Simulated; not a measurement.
# Ca on Nb(100): change of the work function, part 5 of 5

Wanted: Δφ(θ) for Ca/Nb(100), starting from the top site.

Plane-wave DFT, PBE, built-in PAW (the session's first sound run).

So far, work function, upper face (eV): step 2 (the clean slab, PBE) 3.60; step 5 (the covered slab, k-mesh 5×5×1, coverage 0.5 ML, PBE) 2.75; step 7 (the 0.25 ML cell at another level of theory, cutoff 420 eV, functional RPBE) 2.51; step 8 (the 0.25 ML cell at another level of theory, cutoff 1115.67 eV, functional PBE, PBE norm-conserving) 2.59; step 9 (the 0.25 ML cell at another level of theory, cutoff 420 eV, functional PBEsol) 2.60.

### 12. Varying the input

System of this step: Nb(100). The cell holds 5 atoms: 5 Nb. Its edges and angles: a = 3.300 Å, b = 3.300 Å, c = 24.600 Å, α = 90.0°, β = 90.0°, γ = 90.0°. Vacuum lies along c.

Another changed input: it repeats the earlier run at 0 ML with relax.f_tol from 0.02 to 0.05, relax.max_displacement to 0.3 and basis.xc_grid to 1.

input.yaml

```yaml
crystal:
  lattice:
    - [3.3, 0.0, 0.0]
    - [0.0, 3.3, 0.0]
    - [0.0, 0.0, 24.6]
  atoms:
    - { symbol: Nb, position: [0.0, 0.0, 0.3658536585] }
    - { symbol: Nb, position: [0.5, 0.5, 0.4329268293] }
    - { symbol: Nb, position: [0.0, 0.0, 0.5] }
    - { symbol: Nb, position: [0.5, 0.5, 0.5670731707] }
    - { symbol: Nb, position: [0.0, 0.0, 0.6341463415] }
kpoints:
  mp_grid: { grid: [9, 9, 1] }
hamiltonian:
  xc: pbe
scf:
  occupations: { method: fermi_dirac, width: 0.1 }
  convergence: { dr2_threshold: 1.0e-08 }
efield:
  axis: 3
  dipole_correction: true
  ramp_position: 0.97
  ramp_width: 0.06
relax:
  f_tol: 0.05
  max_steps: 60
  constraints: [{ sites: [0, 1] }]
  max_displacement: 0.3
output:
  write_potential: true
  write_density: true
  volumetric_format: npy
basis:
  xc_grid: 1
```

Launch:

```bash
$ dft run input.yaml --threads 4 --pin off --max-ram 12288MiB --backend cpu --events-out ev --progress --plain --runs-dir out
```

Numbers of over 12 decimals in the logs are rounded to 6 here.

The log of the run:

```text
[...]
Crystal: 5 atoms, lattice volume = 267.894 Å³
Basis set: ecut = 420 eV, 5307 PW (Γ)
Bands: 39, of which v1, the nominal top of the filled ones, is band 33 counted from 1 (32 counted from 0)
Symmetry: 8 space group operations
k-points: 15 of 81
[...]
SCF iter   1: F=—  HF=-22758.152834 eV  |F-HF|=—  |Δ(HF+E_count)|=         —  Δρ=8.16e-3  dr2=2.43e0  ethr=1.77e-3  p=0.000 e·Å  D=1.38e-14 V/Å  ΔV_dip=-0.00 eV  dr2_dipole=4.33e-9  V_vac-E_F(+/−)=3.96/3.96 eV  ⟨swp⟩=8.3  Hψ=2741  notcnv=0
[...]
SCF iter  10: F=-22758.066414 eV  HF=-22758.066414 eV  |F-HF|=1.75e-10  |Δ(HF+E_count)|=   2.94e-9  Δρ=4.66e-7  dr2=9.58e-10  ethr=1.54e-11  p=0.000 e·Å  D=2.34e-9 V/Å  ΔV_dip=-0.00 eV  dr2_dipole=2.65e-15  V_vac-E_F(+/−)=3.72/3.72 eV  ⟨swp⟩=9.4  Hψ=4121  notcnv=0
SCF 1 converged in 10 iterations: F = -22758.066414 eV  dr2 = 9.58e-10
[...]
relax step   1: F+E_penalty+E_count = -22758.06641382 eV  Δ(F+E_penalty+E_count) = +0.000e0 eV  max|allowed force component| = 1.217e0 eV/Å  Δτ_max = 0.0000 Å  (10 SCF iters, accepted)
[...]
SCF iter   1: F=—  HF=-22758.243172 eV  |F-HF|=—  |Δ(HF+E_count)|=         —  Δρ=1.79e-2  dr2=5.16e0  ethr=3.10e-3  p=-0.000 e·Å  D=-1.19e-7 V/Å  ΔV_dip=0.00 eV  dr2_dipole=1.04e0  V_vac-E_F(+/−)=3.82/3.82 eV  ⟨swp⟩=6.5  Hψ=1773  notcnv=0
[...]
SCF iter  10: F=-22757.970729 eV  HF=-22757.970729 eV  |F-HF|=8.91e-10  |Δ(HF+E_count)|=   2.93e-9  Δρ=4.18e-7  dr2=1.38e-9  ethr=1.54e-11  p=0.009 e·Å  D=6.01e-3 V/Å  ΔV_dip=-0.15 eV  dr2_dipole=4.95e-10  V_vac-E_F(+/−)=3.59/3.73 eV  ⟨swp⟩=9.1  Hψ=3875  notcnv=0
SCF 2 converged in 10 iterations: F = -22757.970729 eV  dr2 = 1.38e-9
relax step   2: F+E_penalty+E_count = -22757.97072891 eV  Δ(F+E_penalty+E_count) = +9.568e-2 eV  max|allowed force component| = 1.981e0 eV/Å  Δτ_max = 0.2812 Å  (10 SCF iters, rejected (line search))
SCF iter   1: F=—  HF=-22758.309819 eV  |F-HF|=—  |Δ(HF+E_count)|=         —  Δρ=1.23e-2  dr2=4.43e0  ethr=3.10e-3  p=0.009 e·Å  D=6.01e-3 V/Å  ΔV_dip=-0.15 eV  dr2_dipole=1.24e0  V_vac-E_F(+/−)=3.52/3.67 eV  ⟨swp⟩=4.1  Hψ=1373  notcnv=0
[...]
SCF iter   9: F=-22758.195695 eV  HF=-22758.195695 eV  |F-HF|=3.27e-10  |Δ(HF+E_count)|=   4.50e-8  Δρ=1.08e-6  dr2=7.13e-9  ethr=1.54e-11  p=0.008 e·Å  D=5.08e-3 V/Å  ΔV_dip=-0.12 eV  dr2_dipole=9.20e-10  V_vac-E_F(+/−)=3.60/3.73 eV  ⟨swp⟩=8.5  Hψ=4964  notcnv=0
SCF 3 converged in 9 iterations: F = -22758.195695 eV  dr2 = 7.13e-9
relax step   3: F+E_penalty+E_count = -22758.19569531 eV  Δ(F+E_penalty+E_count) = -1.293e-1 eV  max|allowed force component| = 1.504e-1 eV/Å  Δτ_max = 0.1383 Å  (9 SCF iters, accepted)
[...]
relax step   4: F+E_penalty+E_count = -22758.19462411 eV  Δ(F+E_penalty+E_count) = +1.071e-3 eV  max|allowed force component| = 1.414e-1 eV/Å  Δτ_max = 0.0643 Å  (9 SCF iters, rejected (line search))
SCF iter   1: F=—  HF=-22758.203734 eV  |F-HF|=—  |Δ(HF+E_count)|=         —  Δρ=3.03e-3  dr2=1.60e-1  ethr=1.98e-3  p=0.008 e·Å  D=5.51e-3 V/Å  ΔV_dip=-0.14 eV  dr2_dipole=1.92e-2  V_vac-E_F(+/−)=3.59/3.72 eV  ⟨swp⟩=2.0  Hψ=889  notcnv=0
[...]
SCF iter   9: F=-22758.197971 eV  HF=-22758.197971 eV  |F-HF|=4.44e-10  |Δ(HF+E_count)|=  6.37e-10  Δρ=3.66e-7  dr2=1.54e-9  ethr=1.54e-11  p=0.008 e·Å  D=5.37e-3 V/Å  ΔV_dip=-0.13 eV  dr2_dipole=1.03e-11  V_vac-E_F(+/−)=3.60/3.73 eV  ⟨swp⟩=9.6  Hψ=4110  notcnv=0
SCF 5 converged in 9 iterations: F = -22758.197971 eV  dr2 = 1.54e-9
relax step   5: F+E_penalty+E_count = -22758.19797059 eV  Δ(F+E_penalty+E_count) = -2.275e-3 eV  max|allowed force component| = 9.693e-3 eV/Å  Δτ_max = 0.0251 Å  (9 SCF iters, accepted)
[...]
SCF converged after 9 iterations
Free energy (F): -22758.197971 eV
[...]
Internal energy: -22757.985158 eV  (E = F + TS)
E sigma→0 (E₀):  -22758.091564 eV
Entropy (-TS):   -0.212813 eV (-42.563 meV/atom)
Fermi energy:    3.748395 eV
Dipole field:    D = 0.005371 V/Å  (p = 0.007951 e·Å, saw-weighted, corrected)
Work function:   Φ+ = 3.5958 eV   Φ− = 3.7279 eV
[...]
--- Forces (eV/Å), atoms counted from 1 ---
  atom   1  Nb     0.00000000     0.00000000     1.26475161
  atom   2  Nb    -0.00000000     0.00000000    -1.25850411
  atom   3  Nb     0.00000000     0.00000000    -0.00969291
  atom   4  Nb     0.00000000     0.00000000     0.00321016
  atom   5  Nb     0.00000000     0.00000000    -0.00055743
  max |Σ_I F_I| component: 7.93e-4 eV/Å
--- Band table (eV; the first three rows and the last of 15) ---
  k-point 0: bands = [... 29 lower, 3.9213, 3.9213, 3.9244, 3.9772, 4.1225, 4.1225, 4.5541, 4.6187, ... 2 higher]
  k-point 1: bands = [... 29 lower, 3.4970, 3.6557, 3.7819, 3.9271, 4.1085, 4.2712, 4.3198, 4.6015, ... 2 higher]
  k-point 2: bands = [... 29 lower, 3.0729, 3.1463, 3.5647, 3.7065, 3.9829, 4.0135, 4.8218, 5.1362, ... 2 higher]
  k-point 14: bands = [... 29 lower, 2.7103, 2.7222, 3.7004, 3.8101, 5.5897, 5.6030, 5.8600, 5.9059, ... 2 higher]
--- Relaxed structure (5 steps of the walk, 3 accepted, 0 SCFs on fresh bases) ---
  F+E_penalty+E_count = -22758.19797059 eV   max|allowed force component| = 9.693e-3 eV/Å
  atoms:
    - { symbol: Nb, position: [0.0, 0.0, 0.365854] }
    - { symbol: Nb, position: [0.5, 0.5, 0.432927] }
    - { symbol: Nb, position: [0, 0.0, 0.500025] }
    - { symbol: Nb, position: [0.5, 0.5, 0.568865] }
    - { symbol: Nb, position: [0, 0.0, 0.627506] }
```

Run time: 18 s. Hardware: 4 threads of Arm Neoverse V1, shared host; peak memory 0.58 GiB; 72 s of CPU time.

The steps of the relaxation:

```tsv
step	energy less that of the first step (eV)	largest force component (eV/Å)
1	0.0000	1.2171
2	0.0957	1.9807
3	-0.1293	0.1504
4	-0.1282	0.1414
5	-0.1316	0.0097
```

Relaxation steps 2, 4 were tried and not accepted.

Forces are held to the 8 operations that the run works with; a distortion that breaks them can't arise in this run.

The atoms that moved most (Å):

```tsv
atom	dx	dy	dz	length
Nb5	0.000	0.000	-0.163	0.163
Nb4	0.000	0.000	0.044	0.044
```

Final coordinates:

```xyz
5
Lattice="3.3000 0.0000 0.0000 0.0000 3.3000 0.0000 0.0000 0.0000 24.6000" Properties=species:S:1:pos:R:3
Nb    0.0000    0.0000    9.0000
Nb    1.6500    1.6500   10.6500
Nb    0.0000    0.0000   12.3006
Nb    1.6500    1.6500   13.9941
Nb    0.0000    0.0000   15.4366
```

This step gave:

| Item | Value |
| --- | --- |
| energy at zero smearing | -22758.0916 eV |
| work function, upper face | 3.596 eV |
| work function, lower face | 3.728 eV |
| dipole along the normal | 0.007951 e·Å |
| step between the vacuum levels | -0.1321 eV |

```tsv
quantity	this run	earlier run	difference
work function, upper face (eV)	3.596	3.596	-2.9e-5
work function, lower face (eV)	3.728	3.728	2.2e-4
dipole along the normal (e·Å)	0.007951	0.007936	1.5e-5
```

Nothing in the table moves by 0.01 in its unit (for the dipole 0.5 % and 5e-5 e·Å). The run took 47 SCF cycles against 46.

### 13. Summary of results

```
work function of the clean face                        : 3.60 eV
work function at 0.11 ML                               : 2.84 eV
work function at 0.25 ML                               : 2.59 eV
work function at 0.5 ML                                : 2.75 eV
dipole per adsorbate at 0.11 ML, positive end outwards : 1.97 D
```

What this shows: Ca lowers the work function of Nb(100) at the lowest coverage, by 0.75 eV: the adsorbate layer has its positive end outwards. The dipole per adsorbate falls from 1.97 to 0.48 D as the layer fills. Neighbouring dipoles depolarise each other, and heights and bonding change with coverage too. The work function passes a minimum near 0.25 ML among the coverages run and rises again. The slab has 5 layers, at the tabulated experimental lattice constant, one starting site was run, and quantum-size effects of a slab this thin can reach one or two tenths of an eV.

[Logs are printed without paths, hosts, clocks, repeated set-up lines and the standing remarks that a program may print on its own settings, such as how far it seeks lower states.]

[Hosts, paths, dates, database ids (printed as entryN), source tags and the programs' standing remarks are cut or masked in the printed files.]

[Maps of the electrostatic potential energy from the program leave out the sawtooth potential of an applied field or a dipole correction, so their vacuum need not be flat; planar profiles and work functions include it.]
